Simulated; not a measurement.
System: Rh(111).

The cell holds 7 atoms: 7 Rh. Its edges and angles: a = 2.687 Å, b = 2.687 Å, c = 31.164 Å, α = 90.0°, β = 90.0°, γ = 60.0°. Vacuum lies along c.

```xyz
7
Lattice="2.6870 0.0000 0.0000 1.3435 2.3270 0.0000 0.0000 0.0000 31.1636" Properties=species:S:1:pos:R:3
Rh    0.0000    0.0000    9.0000
Rh    1.3435    0.7757   11.1939
Rh    2.6870    1.5513   13.3879
Rh    0.0000    0.0000   15.5818
Rh    1.3435    0.7757   17.7757
Rh    2.6870    1.5513   19.9697
Rh    0.0000    0.0000   22.1636
```

Computed with an electronic-structure code: plane-wave DFT, PBE, built-in PAW. Settings: metal Rh, face 111, setting PBE, built-in PAW (420 eV).

Running mean over 2.194 Å of the planar mean; the ramp of the sawtooth is left out.

Q: Predict the electron's electrostatic potential energy less the Fermi level against z.

In the vacuum the potential turns flat, and its height over the Fermi level, 5.17 eV, is the work function of the face beside that plateau.

The electron's electrostatic potential energy less the Fermi level by z:

```
z (Å)  electron's electrostatic potential energy less the Fermi level (eV)
    4                                                                 5.17
    5                                                                 5.16
    6                                                                 5.09
    7                                                                 4.15
    8                                                                -5.56
    9                                                                -12.7
   10                                                                -13.0
   11                                                                -13.2
   12                                                                -13.2
   13                                                                -13.2
   14                                                                -13.2
   15                                                                -13.2
   16                                                                -13.2
   17                                                                -13.2
   18                                                                -13.2
   19                                                                -13.2
   20                                                                -13.2
   21                                                                -13.1
   22                                                                -12.8
   23                                                                -7.72
   24                                                                 3.53
   25                                                                 5.06
   26                                                                 5.16
   27                                                                 5.16
```

Wall times in the study that this comes from, which may hold more runs than are used here (Rh, 7 atoms, k-mesh 17×17×1), all on 4 threads of Arm Neoverse N1, shared host:

| run | level | cutoff | wall time |
| --- | --- | --- | --- |
| SCF | PBE | 420 eV | 42 s |
| SCF | LDA | 420 eV | 44 s |
| SCF | PBEsol | 420 eV | 42 s |
| SCF | RPBE | 420 eV | 43 s |
| SCF | r2SCAN | 500 eV | 2 min |
| SCF | PBE | 2100 eV | 7.2 min |
| SCF | PBE | 1197.3 eV | 2.9 min |
| SCF | LDA | 1197.3 eV | 2.7 min |
| relaxation of atoms | PBE | 420 eV | 90 s |
| SCF | PBE, spin-orbit | 420 eV | 5.2 min |

[Logs are printed without paths, hosts, clocks, repeated set-up lines and the standing remarks that a program may print on its own settings, such as how far it seeks lower states.]

[Hosts, paths, dates, database ids (printed as entryN), source tags and the programs' standing remarks are cut or masked in the printed files.]

[Maps of the electrostatic potential energy from the program leave out the sawtooth potential of an applied field or a dipole correction, so their vacuum need not be flat; planar profiles and work functions include it.]
